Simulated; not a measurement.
# What other settings do to the phonons of Ta2C monolayer

Aim: a phonon run on Ta2C monolayer at the usual settings, then tests of other inputs against it.

Program: an electronic-structure code. Level of theory: DFT PBEsol, scalar-relativistic, plane waves, PAW; PAW set soft_1. Results are calculated unless marked as measured.

## 1. Starting point

The cell holds 3 atoms: 1 C and 2 Ta. Cell: a = 3.058 Å, b = 3.058 Å, c = 28.600 Å, α = 90.0°, β = 90.0°, γ = 120.0°. It derives from Ta2C. Vacuum lies along c.

Structure file:

```cif
data_structure
_symmetry_space_group_name_H-M 'P 1'
_symmetry_Int_Tables_number 1
_cell_length_a 3.0577
_cell_length_b 3.0577
_cell_length_c 28.6000
_cell_angle_alpha 90.000
_cell_angle_beta 90.000
_cell_angle_gamma 120.000
_cell_volume 231.57
loop_
_atom_site_label
_atom_site_type_symbol
_atom_site_fract_x
_atom_site_fract_y
_atom_site_fract_z
_atom_site_occupancy
C1 C 0.00000 0.00000 0.34965 1
Ta2 Ta 0.33333 0.66667 0.39177 1
Ta3 Ta 0.66667 0.33333 0.30753 1
```

## 2. Linear response at the zone centre

The cell comes from relaxations at this level that are not shown. The zone centre comes first: it holds the modes that light can see, as far as symmetry allows. No field response is asked, since the mesh shows no gap.

Input file input.yaml:

```yaml
crystal:
  lattice:
    - [3.0577039365, 0.0, 0.0]
    - [-1.5288519683, 2.6480492863, 0.0]
    - [0.0, 0.0, 28.6]
  atoms:
    - { symbol: C, position: [0.0, 0.0, 0.3496503497] }
    - { symbol: Ta, position: [0.3333333333, 0.6666666667, 0.3917690468] }
    - { symbol: Ta, position: [0.6666666667, 0.3333333333, 0.3075316525] }
  periodic: [true, true, false]
kpoints:
  mp_grid: { grid: [18, 18, 1] }
hamiltonian:
  xc: pbesol
  pseudopotentials: { kind: paw, paw: { folder: soft_1 }, xc_functional: pbe }
scf:
  occupations: { method: methfessel_paxton, width: 0.2 }
output:
  eigenvalues: true
phonons:
  method: dfpt
```

On the command line:

```console
> dft run input.yaml --threads 4 --pin off --max-ram 16384MiB --backend cpu --events-out ev --progress --plain --runs-dir out
```

Numbers of over 12 decimals in the logs are rounded to 6 here.

Output:

```text
Warning: crystal.symmetry: narrowed to the stabiliser of the run's FFT grids — unitary ops 12 → 6. A phonons.method: dfpt run fills in the rows of the dynamical matrix that it does not solve by its symmetry operations, which is exact only for operations that map its FFT grids onto themselves: filled in by any other, the frequencies could depend on the order in which like atoms are typed, or, by more than the grids' own error, on where the crystal sits among the grids' points. Excluded: 6 operations. The run can therefore solve more perturbations, solve them on more k-points, or both, and cost more. [rest of the remark cut]
Engine: dft, aarch64-unknown-linux-gnu
Pseudopotentials: kind: paw
Pseudopotential: C, paw, valence charge 4, recommended cutoff 420 eV (normal), soft_1/C.paw
Pseudopotential: Ta, paw, valence charge 13, recommended cutoff 420 eV (normal), soft_1/Ta.paw
Functional definition: PBEsol
  exchange = pbesol_x
  correlation = pbesol_c
Crystal: 3 atoms, lattice volume = 231.573 Å³
Basis set: ecut = 420 eV, 4499 PW (Γ), exchange–correlation on 48×48×384 points (8 copies of the dense FFT grid, shifted against one another)
Bands: 19, of which v1, the nominal top of the filled ones, is band 15 counted from 1 (14 counted from 0)
Symmetry: 12 space group operations
k-points: 91 of 324 (irreducible under 2 space group operations, time reversal used)
Non-local potential: C, projectors of the file, l = 0: 2, l = 1: 2, l = 2: 1
Non-local potential: Ta, projectors of the file, l = 0: 3, l = 1: 2, l = 2: 2, l = 3: 1
PAW form: soft (Blöchl's): semilocal exchange-correlation on the pseudo side does not see the compensation charge
PAW frozen core: C, regenerated for the run's functional, and the local potential with it (the file was generated under x = pbe(κ = 0.804, μ = 0.219515), c = pbe(β = 0.066725))
PAW frozen core: Ta, regenerated for the run's functional, and the local potential with it (the file was generated under x = pbe(κ = 0.804, μ = 0.219515), c = pbe(β = 0.066725))
PAW one-centre angular grid: C, 110 points (default); XC on 64 Gauss nodes
PAW one-centre angular grid: Ta, 590 points (default); XC on 64 Gauss nodes
Initial density: superposition of atomic densities (neutral atoms: chi_scale 0, normalization atom)
Initial wavefunctions: pseudopotential atomic-orbital guess
Functional: x = pbesol(κ = 0.804, μ = 0.123457), c = pbesol(β = 0.046)
SCF iter   1: F=—  HF=-19864.203562 eV  |F-HF|=—  |Δ(HF+E_count)|=         —  Δρ=5.08e-2  dr2=1.82e1  ethr=3.10e-3  ⟨swp⟩=10.9  Hψ=14094  notcnv=0
preconditioner: auto → LDOS  [metal: Δε(μ)=0.007 eV  Ē_g=8.073 eV  σ=0.200 eV  W_gap=0.03  n_scr=16 (ndim 8)  ℏωp=9.1 eV  f_vac=0.738  D(μ)=2.41/eV (n_scr^D=12)  β→1.0]
SCF iter   2: F=—  HF=-19861.129135 eV  |F-HF|=—  |Δ(HF+E_count)|=    3.07e0  S|Δr|=    0.00e0  Δρ=2.87e-2  dr2=3.56e0  ethr=3.10e-3  ⟨swp⟩=5.9  Hψ=6842  notcnv=0  defer=3
SCF iter   3: F=—  HF=-19860.475309 eV  |F-HF|=—  |Δ(HF+E_count)|=   6.54e-1  S|Δr|=    0.00e0  Δρ=5.32e-3  dr2=2.21e-1  ethr=3.10e-3  ⟨swp⟩=3.1  Hψ=4775  notcnv=0
SCF iter   4: F=—  HF=-19860.437512 eV  |F-HF|=—  |Δ(HF+E_count)|=   3.78e-2  S|Δr|=    0.00e0  Δρ=1.91e-3  dr2=1.06e-2  ethr=7.35e-4  ⟨swp⟩=3.6  Hψ=4373  notcnv=0
SCF iter   5: F=—  HF=-19860.435519 eV  |F-HF|=—  |Δ(HF+E_count)|=   1.99e-3  S|Δr|=    0.00e0  Δρ=4.20e-4  dr2=8.76e-4  ethr=3.53e-5  ⟨swp⟩=4.5  Hψ=4292  notcnv=0
SCF iter   6: F=—  HF=-19860.435569 eV  |F-HF|=—  |Δ(HF+E_count)|=   4.98e-5  S|Δr|=    0.00e0  Δρ=1.46e-4  dr2=9.38e-5  ethr=2.92e-6  ⟨swp⟩=3.2  Hψ=3245  notcnv=0
SCF iter   7: F=—  HF=-19860.435584 eV  |F-HF|=—  |Δ(HF+E_count)|=   1.51e-5  S|Δr|=    0.00e0  Δρ=2.93e-5  dr2=2.86e-6  ethr=3.13e-7  ⟨swp⟩=3.6  Hψ=3663  notcnv=0
SCF iter   8: F=—  HF=-19860.435711 eV  |F-HF|=—  |Δ(HF+E_count)|=   1.27e-4  S|Δr|=    0.00e0  Δρ=1.03e-5  dr2=2.90e-7  ethr=9.54e-9  ⟨swp⟩=4.1  Hψ=4204  notcnv=0
SCF iter   9: F=—  HF=-19860.435711 eV  |F-HF|=—  |Δ(HF+E_count)|=   1.35e-7  S|Δr|=    0.00e0  Δρ=1.88e-6  dr2=6.16e-9  ethr=9.67e-10  ⟨swp⟩=3.5  Hψ=3420  notcnv=0
SCF iter  10: F=—  HF=-19860.435711 eV  |F-HF|=—  |Δ(HF+E_count)|=   3.33e-8  S|Δr|=    0.00e0  Δρ=3.26e-7  dr2=1.70e-10  ethr=2.05e-11  ⟨swp⟩=3.8  Hψ=4238  notcnv=0
SCF iter  11: F=—  HF=-19860.435711 eV  |F-HF|=—  |Δ(HF+E_count)|=   4.68e-9  S|Δr|=    0.00e0  Δρ=7.93e-8  dr2=1.05e-11  ethr=1.00e-12  ⟨swp⟩=4.2  Hψ=4544  notcnv=0
SCF iter  12: F=-19860.435711 eV  HF=-19860.435711 eV  |F-HF|=7.28e-12  |Δ(HF+E_count)|=  2.40e-10  S|Δr|=    0.00e0  Δρ=1.05e-8  dr2=3.28e-13  ethr=1.00e-12  ⟨swp⟩=15.6  Hψ=16018  notcnv=0
SCF 1 converged in 12 iterations: F = -19860.435711 eV  dr2 = 3.28e-13
  greatest PAW one-centre occupation: 0.999 electrons in one spin orbital (limit 2), on the Ta atom at site 2 (counted from 0), in its partial waves of l = 0
DFPT response loops at Γ: preconditioner auto → none (partly filled bands, converged f_vac=0.742); β = 0.50; Broyden in place of MSR1
SCF converged after 12 iterations
Stability not checked: this state was not tested for a lower state beside it, because cold or Methfessel-Paxton smearing, or corrected tetrahedra, fill the levels in a way that the test cannot read (fill_not_monotonic; see scf.lower_state_search)
Free energy (F): -19860.435711 eV
Harris-Foulkes:  -19860.435711 eV  (|F-HF|=7.28e-12)
Internal energy: -19860.434479 eV  (E = F + TS)
E sigma→0 (E₀):  -19860.435403 eV
Entropy (-TS):   -0.001232 eV (-0.411 meV/atom)
Fermi energy:    -4.866592 eV
--- Per-component energies (eV) ---
  E_band       = -896.292764
  E_kinetic    = 872.322913
  E_local      = -58977.634884  (includes V_loc(G=0)·N_el)
  E_nonlocal   = 6.622136
  E_hartree    = 28971.861735
  E_xc         = -683.456303
  E_vxc        = -523.531540  (∫ρ·V_xc dr)
  E_paw        = -16458.765261  (= ΣΔE_a)
  E_vpaw       = -217.794973  (= ΣTr[D̂ρ^β])
  E_aug_tail   = 0.000197  (compensation charges beyond the density's cutoff)
  E_ewald      = 26408.166461
  E_core_change = 0.448526  (= ΣΔE_core)
  E_smearing   = -0.001232  (= −TS)
  E_closure    = -0.000000  (closes the sum)
  Σ components = -19860.435711   (vs F -19860.435711, Δ=0.00e0)
--- Band table (eV; the first three rows and the last of 91) ---
  k-point 0: bands = [... 11 lower, -9.1309, -6.6092, -5.6793, -5.4599, -4.9352, -4.9352, -2.9928, -2.9928]
  k-point 1: bands = [... 11 lower, -9.1137, -6.5557, -5.7623, -5.3729, -5.0447, -4.8566, -3.1815, -3.0536]
  k-point 2: bands = [... 11 lower, -9.0713, -6.4635, -5.9740, -5.3812, -5.1104, -4.6296, -3.4135, -3.1260]
  k-point 90: bands = [... 11 lower, -9.4089, -6.7471, -5.9819, -5.4052, -4.2785, -2.7288, -2.3335, -1.0254]
--- Phonons (Γ-DFPT): 6 representative perturbations + reference, on 91 of 324 k-points (Σ response iterations 33) ---
  ASR residual: 2.217e-5 → 0.000e0 eV/Å²; symmetrization residual: 1.151e-5 eV/Å²
  The last average, over the group as it would stand without the narrowing to the FFT grids, took up to 6.787e-7 eV/Å² of the zone centre's force constants
  ASR residual per site (eV/Å²): 2.22e-5 1.08e-5 1.14e-5
  Γ frequencies (cm⁻¹): 0.00 0.00 0.00 124.80 124.80 203.79 618.70 681.09 681.09
  non-analytic LO–TO correction: not included (Born effective charges unavailable; polar crystals: no LO–TO splitting at Γ)
```

Elapsed: 1.8 min, on 4 threads of Arm Neoverse V1, shared host; peak memory 1.5 GiB; 6.8 min of CPU time.

This step gave:

```yaml
gap_on_the_k_mesh: 0 eV
sum_rule_residual_before_enforcement: 2.22e-5 eV/Å²
point_group: -3m
area_per_atom: 2.699 Å²
highest_optical_mode_at_the_zone_centre_no_lo_to_term: 681.1 cm⁻¹
lowest_optical_zone_centre_mode: 124.8 cm⁻¹
```

Patterns of degenerate modes are one choice out of their space. Modes at Γ, with each element's share of the kinetic energy:

| mode | frequency (cm⁻¹) | symmetry | C % | Ta % |
| --- | --- | --- | --- | --- |
| 1 | 0.0 | acoustic | 3 | 97 |
| 2 | 0.0 | acoustic | 3 | 97 |
| 3 | 0.0 | acoustic | 3 | 97 |
| 4 | 124.8 | Eg | 0 | 100 |
| 5 | 124.8 | Eg | 0 | 100 |
| 6 | 203.8 | A1g | 0 | 100 |
| 7 | 618.7 | A2u | 97 | 3 |
| 8 | 681.1 | Eu | 97 | 3 |
| 9 | 681.1 | Eu | 97 | 3 |

Displacements in mode 4 (124.8 cm⁻¹), the largest set to 1:
```
C1   0.00  0.00  0.00
Ta2  0.10  1.00  0.00
Ta3 -0.10 -1.00  0.00
```

Displacements in mode 8 (681.1 cm⁻¹), the largest set to 1:
```
C1   0.00  1.00  0.00
Ta2  0.00 -0.03  0.00
Ta3  0.00 -0.03  0.00
```

Before it was imposed, the acoustic sum rule was missed by 2.2e-5 eV/Å². Small misses are needed for a sound result but don't prove that mesh and cutoff are converged. The lowest optical mode is real, 125 cm⁻¹.

## 3. The dispersion

Stability and thermal properties need the whole zone. Linear response on a 6×6×1 q mesh gives force constants as far as a supercell of that size would.

input.yaml, as its differences from that of step 2:

```diff
@@ -21 +21,10 @@
   method: dfpt
+  qmesh: [6, 6, 1]
+  temperatures: { t_max: 1000, t_step: 50 }
+  qpath:
+    path:
+      - [0.0, 0.0, 0.0]
+      - [0.5, 0.0, 0.0]
+      - [0.33333333, 0.33333333, 0.0]
+      - [0.0, 0.0, 0.0]
+    npoints: 10
```

Output:

```text
[...]
Crystal: 3 atoms, lattice volume = 231.573 Å³
Basis set: ecut = 420 eV, 4499 PW (Γ), exchange–correlation on 48×48×384 points (8 copies of the dense FFT grid, shifted against one another)
Bands: 19, of which v1, the nominal top of the filled ones, is band 15 counted from 1 (14 counted from 0)
Symmetry: 12 space group operations
k-points: 37 of 324 (irreducible under 6 space group operations, time reversal used)
[...]
SCF iter   1: F=—  HF=-19864.203565 eV  |F-HF|=—  |Δ(HF+E_count)|=         —  Δρ=5.08e-2  dr2=1.82e1  ethr=3.10e-3  ⟨swp⟩=10.8  Hψ=5728  notcnv=0
[...]
SCF iter  12: F=-19860.435711 eV  HF=-19860.435711 eV  |F-HF|=2.91e-11  |Δ(HF+E_count)|=  2.26e-10  S|Δr|=    0.00e0  Δρ=1.76e-8  dr2=7.23e-13  ethr=1.00e-12  ⟨swp⟩=16.0  Hψ=6484  notcnv=0
SCF 1 converged in 12 iterations: F = -19860.435711 eV  dr2 = 7.23e-13
[...]
phonons: the bands overlap, so this run is a metal and interpolates without the dipole-dipole term. If the crystal is really an insulator or semiconductor, its LO-TO splitting is missing
NSCF: frozen V_eff on 37 k-points
WARN: eigensolver did not converge (k=6): 1 band(s) unlocked after 2 eigensolves, warm-restarted (20 sweeps on the last) at ethr=1.20e-12 eV (storage-precision floor; scheduled 1.00e-12 eV) (lowest unlocked band 18, counted from 0; max residual 1.26e-5 eV among the unlocked bands, 1.26e-5 eV over every band; other slots of this pass that fall short are told together in one closing line; warning suppressed until the next SCF loop or pass starts)
WARN: eigensolver did not converge in 12 slots of this pass, the one above among them; of largest residual over every band (k=33): 1 band(s) unlocked (lowest unlocked band 18, counted from 0; max residual 8.55e-4 eV among the unlocked bands, 8.55e-4 eV over every band); of lowest unlocked band (k=6): band 18
[...]
DFPT response loops at q = (0, 0, 0) (fractional): preconditioner auto → none (partly filled bands, converged f_vac=0.742); β = 0.50; Broyden in place of MSR1
[...]
SCF converged after 12 iterations
[...]
Free energy (F): -19860.435711 eV
[...]
Internal energy: -19860.434479 eV  (E = F + TS)
E sigma→0 (E₀):  -19860.435403 eV
Entropy (-TS):   -0.001232 eV (-0.411 meV/atom)
Fermi energy:    -4.866592 eV
[...]
--- Band table (eV; the first three rows and the last of 37) ---
  k-point 0: bands = [... 11 lower, -9.1309, -6.6092, -5.6793, -5.4599, -4.9352, -4.9352, -2.9928, -2.9928]
  k-point 1: bands = [... 11 lower, -9.1137, -6.5557, -5.7623, -5.3729, -5.0447, -4.8566, -3.1815, -3.0536]
  k-point 2: bands = [... 11 lower, -9.0713, -6.4635, -5.9740, -5.3812, -5.1104, -4.6296, -3.4135, -3.1260]
  k-point 36: bands = [... 11 lower, -9.1387, -5.8535, -5.7216, -5.7216, -4.3198, -2.3183, -2.3183, -1.2645]
--- Phonons (Γ-DFPT): 6 representative perturbations + reference (Σ response iterations 33) ---
  ASR residual: 3.401e-5 → 0.000e0 eV/Å²; symmetrization residual: 4.045e-6 eV/Å²
[...]
ASR residual per site (eV/Å²): 3.40e-5 9.03e-6 1.37e-5
  Γ frequencies (cm⁻¹): 0.00 0.00 0.00 124.80 124.80 203.79 618.70 681.09 681.09
--- Phonons (arbitrary-q DFPT): 7 irreducible q on the 6×6×1 mesh ---
  q = [0.0000, 0.0000, 0.0000] (star 1, of the zone-centre solve; hermiticity 4.08e-7, symmetrization 3.56e-11, taken by the last average 1.17e-7): -0.00 0.00 0.00 124.80 124.80 203.79 618.70 681.09 681.09
  q = [0.0000, 0.1667, 0.0000] (star 6, 9 solved perturbations on 171 of 324 k-point pairs; hermiticity 4.83e-7, symmetrization 2.59e-10, taken by the last average 1.11e-7): 34.94 59.66 106.24 126.75 133.69 197.69 631.87 681.92 698.73
[...]
q = [0.1667, 0.1667, 0.0000] (star 6, 6 solved perturbations in 1485 linear systems a pass and spin channel, the states on 324 of 324 k-point pairs; hermiticity 3.22e-7, symmetrization 1.84e-10, taken by the last average 1.09e-7): 75.76 109.03 129.64 150.24 150.55 194.61 634.16 690.71 703.54
[...]
sum rule: each row above includes the acoustic sum rule's correction from the zone centre's row sums; it moved no ω² by more than (0.88 cm⁻¹)²
  mesh force constants: q→R imaginary residual 2.15e-18; ASR residual 3.401e-5 → 0.000e0 eV/Å²; symmetrization residual 1.421e-14 eV/Å²
  interpolated dispersion: 31 rows × 9 modes
  density of states and harmonic sums: on the 24×24×1 q-mesh, interpolated from the force constants of a 6×6×1 supercell (no non-analytic term)
  largest difference from the sums on the solved wave vectors: F 2.71e-2 eV, S 3.38e-5 and C_V 6.73e-6 eV/K
  zero-point energy: 0.177884 eV/cell   skipped modes (ω ≤ 0): 3   left out of the sums: 5.79e-4 of the cell's modes: C_V's classical limit lies that fraction below 3 k_B per atom; for a crystal, a wire or a layer, F and S can be off by more, and a phonons.interpolated_qmesh denser along its periods is the remedy for the sampling
```

Wall time 25 min (4 threads); peak memory 3.2 GiB; 1.7 h of CPU time.

This step gave:

- sum-rule residual before enforcement: 3.40e-5 eV/Å²
- lowest frequency on the path: 0 cm⁻¹
- highest frequency on the path or at a solved wavevector: 720.7 cm⁻¹
- mean frequency: 319 cm⁻¹
- lowest mode on the q mesh (acoustic modes at Γ apart): 34.94 cm⁻¹
- zero-point energy per atom: 59.29 meV
- heat capacity at 300 K: 19.65 J/(mol atoms K)
- vibrational entropy at 300 K: 26.21 J/(mol atoms K)
- edges of the widest gap between branches, on path and mesh: 203.8, 613.9 cm⁻¹

Frequencies (cm⁻¹) solved at each irreducible wavevector; negative means imaginary. Frequencies by wavevector, by row:

| q in reciprocal lattice units | star | mode 1 | mode 2 | mode 3 | mode 4 | mode 5 | mode 6 | mode 7 | mode 8 | mode 9 |
| --- | --- | --- | --- | --- | --- | --- | --- | --- | --- | --- |
| 0 0 0 | 1 | 0 | 0 | 0 | 124.8 | 124.8 | 203.8 | 618.7 | 681.1 | 681.1 |
| 0 0.1667 0 | 6 | 34.9 | 59.7 | 106.2 | 126.8 | 133.7 | 197.7 | 631.9 | 681.9 | 698.7 |
| 0 0.3333 0 | 6 | 95.9 | 119.2 | 139.3 | 143.5 | 164.7 | 195.2 | 625.1 | 682.7 | 716.3 |
| 0 -0.5 0 | 3 | 117.1 | 144.6 | 147.3 | 149.2 | 173.7 | 198.2 | 613.9 | 704.7 | 720.6 |
| 0.1667 0.1667 0 | 6 | 75.8 | 109 | 129.6 | 150.2 | 150.6 | 194.6 | 634.2 | 690.7 | 703.5 |
| 0.1667 0.3333 0 | 12 | 113 | 137.1 | 142.1 | 158.3 | 171.7 | 195.1 | 633.1 | 701.8 | 717.2 |
| 0.3333 0.3333 0 | 2 | 109.2 | 138.7 | 138.7 | 169.8 | 169.8 | 186.7 | 652.9 | 700.9 | 700.9 |

Symmetry leaves 7 wavevectors to solve. The lowest mode among them, the acoustic zeros apart, lies at q = (0, 0.167, 0) and is real, 34.9 cm⁻¹.

## 4. Test: another q mesh

The change under test: another q mesh. The response couples k to k + q. Against the base run the input also has a cap on SCF iterations.

This step: DFT PBEsol, scalar-relativistic, plane waves, PAW.

input.yaml, as its differences from that of step 3:

```diff
@@ -17,2 +17,3 @@
   occupations: { method: methfessel_paxton, width: 0.2 }
+  max_iter: 80
 output:
@@ -21,3 +22,3 @@
   method: dfpt
-  qmesh: [6, 6, 1]
+  qmesh: [5, 5, 3]
   temperatures: { t_max: 1000, t_step: 50 }
```

Output:

```text
Error: invalid value for `phonons.qmesh`: entry 3 is 3, along the vector that a slab does not repeat; type 1
```

The job ended after 0.15 s (4 threads; peak memory 0.096 GiB).

The input was rejected at the start.

The program's message: “Error: invalid value for `phonons.qmesh`: entry 3 is 3, along the vector that a slab does not repeat; type 1”

The fault put into the input: a q mesh that the k mesh doesn't hold.

(Continued in part 2 of 2.)

[Logs are printed without paths, hosts, clocks, repeated set-up lines and the standing remarks that a program may print on its own settings, such as how far it seeks lower states.]

[Hosts, paths, dates, database ids (printed as entryN), source tags and the programs' standing remarks are cut or masked in the printed files.]
